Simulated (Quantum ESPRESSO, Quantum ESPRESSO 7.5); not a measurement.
# 2H-WSe2 on 2H-MoSe2, AA' stacking, stepped through the field along the normal

Aim: how the results for 2H-WSe2 on 2H-MoSe2, AA' stacking change with the field along the normal.

Calculated with Quantum ESPRESSO 7.5; plane-wave DFT, PBE, GBRV ultrasoft pseudopotentials (geometry by pw.x at PBE-D3(BJ), GBRV ultrasoft).

## Step 1: The structure

The cell holds 6 atoms: 4 Se, 1 Mo and 1 W. Its edges and angles: a = 3.320 Å, b = 3.320 Å, c = 27.471 Å, α = 90.0°, β = 90.0°, γ = 120.0°. Vacuum lies along c.

Set-up: Cell and atoms are relaxed without a field with a D3(BJ) correction and then held. Sawtooth field with dipole correction, 17 Å of vacuum in the starting cell, Fermi-Dirac smearing of 0.002 Ry; bands along a path at each field.

Members -0.05, 0.1, -0.1, 0.2, -0.2, 0.3 and -0.3 took the same steps and show in the table alone.

## Step 2: Relaxing cell and ions of the reference

What the set-up leaves free in this member is relaxed.

Input file ref.relax.in:

```
&control
  prefix = 'ref.relax'
  outdir = './out'
  pseudo_dir = './pseudo'
  nstep = 80
  forc_conv_thr = 0.0004
  calculation = 'vc-relax'
  etot_conv_thr = 1e-06
/
&system
  ibrav = 0
  nat = 6
  ntyp = 3
  ecutwfc = 50
  ecutrho = 250
  vdw_corr = 'grimme-d3'
  dftd3_version = 4
  occupations = 'smearing'
  smearing = 'fd'
  degauss = 0.004
/
&electrons
  conv_thr = 1e-09
  mixing_beta = 0.4
  electron_maxstep = 120
  mixing_mode = 'plain'
/
&ions
/
&cell
  cell_dofree = '2Dxy'
  press_conv_thr = 0.3
/
ATOMIC_SPECIES
  Se  78.9710  se_pbe_v1.uspp.F.UPF
  Mo  95.9500  mo_pbe_v1.uspp.F.UPF
  W   183.8400  w_pbe_v1.2.uspp.F.UPF
CELL_PARAMETERS angstrom
  3.32000000000000 0.00000000000000 0.00000000000000
  -1.66000000000000 2.87520434056434 0.00000000000000
  0.00000000000000 0.00000000000000 27.47141160745522
ATOMIC_POSITIONS crystal
  Se  0.333333333300 0.666666666700 0.309412567561
  Mo  0.000000000000 0.000000000000 0.373680536824
  Se  0.333333333300 0.666666666700 0.437948506086
  Se  0.000000000000 0.000000000000 0.554433237403
  W   0.333333333300 0.666666666700 0.622510334921
  Se  0.000000000000 0.000000000000 0.690587432439
K_POINTS automatic
  12 12 1 0 0 0
```

Run with:

```sh
> OMP_NUM_THREADS=1 mpirun -n 4 pw.x -nk 4 -in ref.relax.in > ref.relax.out
```

Log:

```text
Program PWSCF v.7.5 starts
[citation notice left out]

     Parallel version (MPI & OpenMP), running on       4 processor cores
     Number of MPI processes:                 4
     Threads/MPI process:                     1

     MPI processes distributed on     1 nodes
[...]
Current dimensions of program PWSCF are:
     Max number of different atomic species (ntypx) = 10
     Max number of k-points (npk) =  40000
     Max angular momentum in pseudopotentials (lmaxx) =  4
     Message from routine setup:
     using ibrav=0 with symmetry is DISCOURAGED, use correct ibrav instead

     K-points division:     npool     =       4
     Subspace diagonalization in iterative solution of the eigenvalue problem:
     a serial algorithm will be used

     G-vector sticks info
     --------------------
     sticks:   dense  smooth     PW     G-vecs:    dense   smooth      PW
     Sum         673     547    163               118137    84527   13909

     Using Slab Decomposition

     bravais-lattice index     =            0
     lattice parameter (alat)  =       6.2739  a.u.
     unit-cell volume          =    1769.6378 (a.u.)^3
     number of atoms/cell      =            6
     number of atomic types    =            3
     number of electrons       =        52.00
     number of Kohn-Sham states=           31
     kinetic-energy cutoff     =      50.0000  Ry
     charge density cutoff     =     250.0000  Ry
     scf convergence threshold =      1.0E-09
     mixing beta               =       0.4000
     number of iterations used =            8  plain     mixing
     energy convergence thresh.=      1.0E-06
     force convergence thresh. =      4.0E-04
     press convergence thresh. =      3.0E-01
     Exchange-correlation= SLA  PW   PBE  PBE
                           (   1   4   3   4   0   0   0)
     nstep                     =           80

     celldm(1)=   6.273891  celldm(2)=   0.000000  celldm(3)=   0.000000
     celldm(4)=   0.000000  celldm(5)=   0.000000  celldm(6)=   0.000000

     crystal axes: (cart. coord. in units of alat)
               a(1) = (   1.000000   0.000000   0.000000 )
               a(2) = (  -0.500000   0.866025   0.000000 )
               a(3) = (   0.000000   0.000000   8.274522 )

     reciprocal axes: (cart. coord. in units 2 pi/alat)
               b(1) = (  1.000000  0.577350 -0.000000 )
               b(2) = (  0.000000  1.154701  0.000000 )
               b(3) = (  0.000000 -0.000000  0.120853 )

     PseudoPot. # 1 for Se read from file:
     ./pseudo/se_pbe_v1.uspp.F.UPF
     Pseudo is Ultrasoft + core correction, Zval =  6.0
     Generated by new atomic code, or converted to UPF format
     Using radial grid of  877 points,  6 beta functions with:
                l(1) =   0
                l(2) =   0
                l(3) =   1
                l(4) =   1
                l(5) =   2
                l(6) =   2
     Q(r) pseudized with  8 coefficients,  rinner =    1.300   1.300   1.300
                                                       1.300   1.300

     PseudoPot. # 2 for Mo read from file:
     ./pseudo/mo_pbe_v1.uspp.F.UPF
     Pseudo is Ultrasoft + core correction, Zval = 14.0
     Generated by new atomic code, or converted to UPF format
     Using radial grid of  889 points,  6 beta functions with:
                l(1) =   0
                l(2) =   0
                l(3) =   1
                l(4) =   1
                l(5) =   2
                l(6) =   2
     Q(r) pseudized with  6 coefficients,  rinner =    1.000   1.000   1.000
                                                       1.000   1.000

     PseudoPot. # 3 for W  read from file:
     ./pseudo/w_pbe_v1.2.uspp.F.UPF
     Pseudo is Ultrasoft + core correction, Zval = 14.0
     Generated by new atomic code, or converted to UPF format
     Using radial grid of  923 points,  8 beta functions with:
                l(1) =   0
                l(2) =   0
                l(3) =   0
                l(4) =   1
                l(5) =   1
                l(6) =   2
                l(7) =   2
                l(8) =   3
     Q(r) pseudized with  6 coefficients,  rinner =    1.350   1.350   1.350
                                                       1.350   1.350   1.350
                                                       1.350

     atomic species   valence    mass     pseudopotential
     Se                6.00    78.97100     Se( 1.00)
     Mo               14.00    95.95000     Mo( 1.00)
     W                14.00   183.84000     W ( 1.00)

      6 Sym. Ops. (no inversion) found

   Cartesian axes

     site n.     atom                  positions (alat units)
         1        Se     tau(   1) = (  -0.0000000   0.5773503   2.5602410  )
         2        Mo     tau(   2) = (   0.0000000   0.0000000   3.0920277  )
         3        Se     tau(   3) = (  -0.0000000   0.5773503   3.6238144  )
         4        Se     tau(   4) = (   0.0000000   0.0000000   4.5876698  )
         5        W      tau(   5) = (  -0.0000000   0.5773503   5.1509752  )
         6        Se     tau(   6) = (   0.0000000   0.0000000   5.7142806  )

     --------------------------------------------
     DFT-D3 Dispersion Correction (3-body terms):
     --------------------------------------------
       Reference C6 values for interpolation:

         atom   Coordination number   C6
         Se         0.000           427.35
         Se         0.990           427.57
         Se         1.981           421.05
         Mo         0.000          1691.79
         Mo         1.942          1004.01
         Mo        11.056           674.22
         W          0.000          1628.72
         W          1.929          1086.81
         W         10.915           796.19

       Values used:

         atom   Coordination number  R0_AB[au]  C6      C8
         Se         3.818            3.332    421.05  29958.36
         Mo         8.787            3.547    674.22  77634.20
         Se         3.925            3.332    421.05  29958.36
         Se         3.791            3.332    421.05  29958.36
         W          8.392            3.766    796.19 128250.55
         Se         3.683            3.332    421.05  29958.36

         Molecular C6 ( Ry / a.u.^6 ) =     18554.56

     number of k points=    19  Fermi-Dirac smearing, width (Ry)=  0.0040
                       cart. coord. in units 2pi/alat
        k(    1) = (   0.0000000   0.0000000   0.0000000), wk =   0.0138889
        k(    2) = (   0.0000000   0.0962250   0.0000000), wk =   0.0833333
        k(    3) = (   0.0000000   0.1924501   0.0000000), wk =   0.0833333
[...]
Computing stress (Cartesian axis) and pressure

     negative rho (up, down):  7.119E-02 0.000E+00
          total   stress  (Ry/bohr**3)                   (kbar)     P=      -40.21
  -0.00017813  -0.00000000  -0.00000000          -26.20       -0.00       -0.00
  -0.00000000  -0.00017813   0.00000000           -0.00      -26.20        0.00
  -0.00000000   0.00000000  -0.00046382           -0.00        0.00      -68.23

     Energy error            =      2.9E-02 Ry
     Gradient error          =      7.6E-02 Ry/Bohr
     Cell gradient error     =      2.6E+01 kbar

     number of scf cycles    =   2
     number of bfgs steps    =   1

     enthalpy           old  =    -473.2746818662 Ry
     enthalpy           new  =    -473.3031824313 Ry

     CASE: enthalpy          _new < enthalpy          _old

     new trust radius        =       0.1120135752 bohr
     new conv_thr            =       0.0000000010 Ry

     new unit-cell volume =   1722.81225 a.u.^3 (   255.29444 Ang^3 )
     density =      3.87451 g/cm^3

CELL_PARAMETERS (angstrom)
   3.275781089  -0.000000000   0.000000000
  -1.637890545   2.836909640   0.000000000
   0.000000000   0.000000000  27.471411607

ATOMIC_POSITIONS (crystal)
Se               0.3333333333        0.6666666667        0.3116292954
Mo               0.0000000000        0.0000000000        0.3737123306
Se               0.3333333333        0.6666666667        0.4358440712
Se              -0.0000000000       -0.0000000000        0.5584286493
W                0.3333333333        0.6666666667        0.6224900794
Se              -0.0000000000       -0.0000000000        0.6864681893

[...]
NEW-OLD atomic charge density approx. for the potential
     New effective cutoffs (rho, wfc):  256.38   51.35

     negative rho (up, down):  7.100E-02 0.000E+00

     total cpu time spent up to now is      183.0 secs

     per-process dynamical memory:   148.3 Mb

     Self-consistent Calculation

     iteration #  1     ecut=    50.00 Ry     beta= 0.40
     Davidson diagonalization with overlap
     c_bands:  1 eigenvalues not converged
     ethr =  1.00E-06,  avg # of iterations = 11.2

     negative rho (up, down):  7.101E-02 0.000E+00

     total cpu time spent up to now is      193.1 secs

     total energy              =    -473.32031459 Ry
     estimated scf accuracy    <       0.00429299 Ry

[...]
iteration # 13     ecut=    50.00 Ry     beta= 0.40
[...]
negative rho (up, down):  7.096E-02 0.000E+00

[...]
End of self-consistent calculation

[...]
the Fermi energy is     2.9869 ev

!    total energy              =    -473.32203354 Ry
     estimated scf accuracy    <          1.3E-10 Ry
     smearing contrib. (-TS)   =      -0.00000021 Ry
     internal energy E=F+TS    =    -473.32203333 Ry

     The total energy is F=E-TS. E is the sum of the following terms:
     one-electron contribution =   -2754.90297520 Ry
     hartree contribution      =    1383.78478487 Ry
     xc contribution           =    -179.44034947 Ry
     ewald contribution        =    1077.40132812 Ry
     DFT-D3 Dispersion         =      -0.16482165 Ry

     convergence has been achieved in  13 iterations

     negative rho (up, down):  7.096E-02 0.000E+00

     Forces acting on atoms (cartesian axes, Ry/au):

     atom    1 type  1   force =     0.00000000    0.00000000    0.01812369
     atom    2 type  2   force =     0.00000000    0.00000000    0.00134743
     atom    3 type  1   force =     0.00000000    0.00000000   -0.01576124
     atom    4 type  1   force =    -0.00000000   -0.00000000    0.04030716
     atom    5 type  3   force =     0.00000000    0.00000000   -0.00161655
     atom    6 type  1   force =     0.00000000    0.00000000   -0.04240050

     Total force =     0.063275     Total SCF correction =     0.000034

     Computing stress (Cartesian axis) and pressure

     negative rho (up, down):  7.096E-02 0.000E+00
          total   stress  (Ry/bohr**3)                   (kbar)     P=      -18.86
  -0.00006560   0.00000000  -0.00000000           -9.65        0.00       -0.00
   0.00000000  -0.00006560  -0.00000000            0.00       -9.65       -0.00
   0.00000000   0.00000000  -0.00025352            0.00        0.00      -37.29

     Energy error            =      1.9E-02 Ry
     Gradient error          =      4.2E-02 Ry/Bohr
     Cell gradient error     =      9.6E+00 kbar

     number of scf cycles    =   3
     number of bfgs steps    =   2

     enthalpy           old  =    -473.3031824313 Ry
     enthalpy           new  =    -473.3220335392 Ry

     CASE: enthalpy          _new < enthalpy          _old

     new trust radius        =       0.1233660454 bohr
     new conv_thr            =       0.0000000010 Ry

     new unit-cell volume =   1703.71015 a.u.^3 (   252.46380 Ang^3 )
     density =      3.91795 g/cm^3

CELL_PARAMETERS (angstrom)
   3.257569958  -0.000000000   0.000000000
  -1.628784979   2.821138339   0.000000000
   0.000000000   0.000000000  27.471411607

ATOMIC_POSITIONS (crystal)
Se               0.3333333333        0.6666666667        0.3127084631
Mo               0.0000000000        0.0000000000        0.3737733506
Se               0.3333333333        0.6666666667        0.4348782131
Se              -0.0000000000       -0.0000000000        0.5607012313
W                0.3333333333        0.6666666667        0.6224195474
Se              -0.0000000000       -0.0000000000        0.6840918098

[...]
NEW-OLD atomic charge density approx. for the potential
     New effective cutoffs (rho, wfc):  259.16   51.93

     negative rho (up, down):  7.083E-02 0.000E+00

     total cpu time spent up to now is      251.8 secs

     per-process dynamical memory:   148.3 Mb

[...]
!    total energy              =    -473.32765803 Ry
[...]
Total force =     0.008287     Total SCF correction =     0.000084
[...]
number of bfgs steps    =   3
[...]
new trust radius        =       0.0150844297 bohr
[...]
!    total energy              =    -473.32799791 Ry
[...]
Total force =     0.005952     Total SCF correction =     0.000036
[...]
number of bfgs steps    =   4
[...]
new trust radius        =       0.0138214232 bohr
[...]
!    total energy              =    -473.32818808 Ry
[...]
Total force =     0.006712     Total SCF correction =     0.000035
[...]
number of bfgs steps    =   5
[...]
new trust radius        =       0.0152035655 bohr
[...]
!    total energy              =    -473.32927321 Ry
[...]
Total force =     0.017300     Total SCF correction =     0.000028
[...]
number of bfgs steps    =  15
[...]
new trust radius        =       0.1200452007 bohr
[...]
!    total energy              =    -473.32968097 Ry
[...]
Total force =     0.018087     Total SCF correction =     0.000095
[...]
number of bfgs steps    =  16
[...]
new trust radius        =       0.0797803059 bohr
[...]
Self-consistent Calculation

     iteration #  1     ecut=    50.00 Ry     beta= 0.40
     Davidson diagonalization with overlap
     ethr =  1.00E-06,  avg # of iterations =  9.8

     negative rho (up, down):  7.112E-02 0.000E+00

     total cpu time spent up to now is     1113.0 secs

     total energy              =    -473.32926051 Ry
     estimated scf accuracy    <       0.00179724 Ry

[...]
iteration #  5     ecut=    50.00 Ry     beta= 0.40
[...]
negat
[key lines of the parts left out:]
total energy              =    -473.32995883 Ry
the Fermi energy is     2.9605 ev
convergence has been achieved in  12 iterations
```

It took 25 min on 4 MPI ranks of Arm Neoverse V1, shared host; peak memory 1.4 GiB; 1.6 h of CPU time.

The steps of the relaxation:

| step | energy less that of the first step (eV) | largest force (eV/Å) | volume (Å³) |
| --- | --- | --- | --- |
| 1 | 0.0000 | 2.6182 | 262.23 |
| 2 | -0.3878 | 1.9591 | 258.67 |
| 3 | -0.6443 | 1.0902 | 255.29 |
| 4 | -0.7208 | 0.1558 | 252.46 |
| 5 | -0.7254 | 0.1235 | 253.39 |
| 6 | -0.7280 | 0.1326 | 254.23 |
| 7 | -0.7303 | 0.1015 | 255.17 |
| 8 | -0.7316 | 0.0935 | 256.18 |
| 9 | -0.7320 | 0.0696 | 256.37 |
| 10 | -0.7323 | 0.0651 | 256.49 |
| 11 | -0.7329 | 0.0630 | 256.60 |
| 12 | -0.7336 | 0.1091 | 256.71 |
| 13 | -0.7346 | 0.1624 | 256.84 |
| 14 | -0.7361 | 0.2191 | 256.97 |
| 15 | -0.7387 | 0.2746 | 257.10 |
| 16 | -0.7428 | 0.3226 | 257.23 |
| 17 | -0.7483 | 0.3148 | 257.23 |
| 18 | -0.7524 | 0.2141 | 257.00 |
| 19 | -0.7556 | 0.0533 | 256.57 |
| 20 | -0.7559 | 0.0021 | 256.46 |
| 21 | -0.7559 | 0.0006 | 256.48 |
| 22 | -0.7544 | 0.0011 | 256.48 |

| cell as run | before | after | change |
| --- | --- | --- | --- |
| a (Å) | 3.320 | 3.283 | -1.1 % |
| b (Å) | 3.320 | 3.283 | -1.1 % |

The atoms that moved most (Å, along periodic axes as changes of fractional coordinates times the final cell, across vacuum about the mean position):

| atom | dx | dy | dz | length |
| --- | --- | --- | --- | --- |
| Se6 | 0.000 | 0.000 | -0.381 | 0.381 |
| Se1 | 0.000 | 0.000 | 0.290 | 0.290 |
| Mo2 | 0.000 | 0.000 | 0.198 | 0.198 |
| W5 | 0.000 | 0.000 | -0.198 | 0.198 |
| Se3 | 0.000 | 0.000 | 0.105 | 0.105 |
| Se4 | 0.000 | 0.000 | -0.014 | 0.014 |

The relaxed structure:

```xyz
6
Lattice="3.2834 0.0000 0.0000 -1.6417 2.8435 0.0000 0.0000 0.0000 27.4714" Properties=species:S:1:pos:R:3
Se    0.0000    1.8957    8.7897
Mo    0.0000    0.0000   10.4631
Se    0.0000    1.8957   12.1363
Se    0.0000    0.0000   15.2174
W     0.0000    1.8957   16.9037
Se    0.0000    0.0000   18.5900
```

 The last row is no step: it is a fresh SCF in the final cell with a new plane-wave basis, +2 meV from the row before.

Numbers from this step:

| Property | Result |
| --- | --- |
| free energy | -6439.9844 eV |
| Fermi energy | 2.981 eV |

[end of part 1 of 4]

[Logs are printed without paths, hosts, clocks, repeated set-up lines and the standing remarks that a program may print on its own settings, such as how far it seeks lower states.]

[Hosts, paths, dates, database ids (printed as entryN), source tags and the programs' standing remarks are cut or masked in the printed files.]

[Maps of the electrostatic potential energy from the unnamed code leave out the sawtooth potential of an applied field or a dipole correction, so their vacuum need not be flat; planar profiles and work functions include it.]
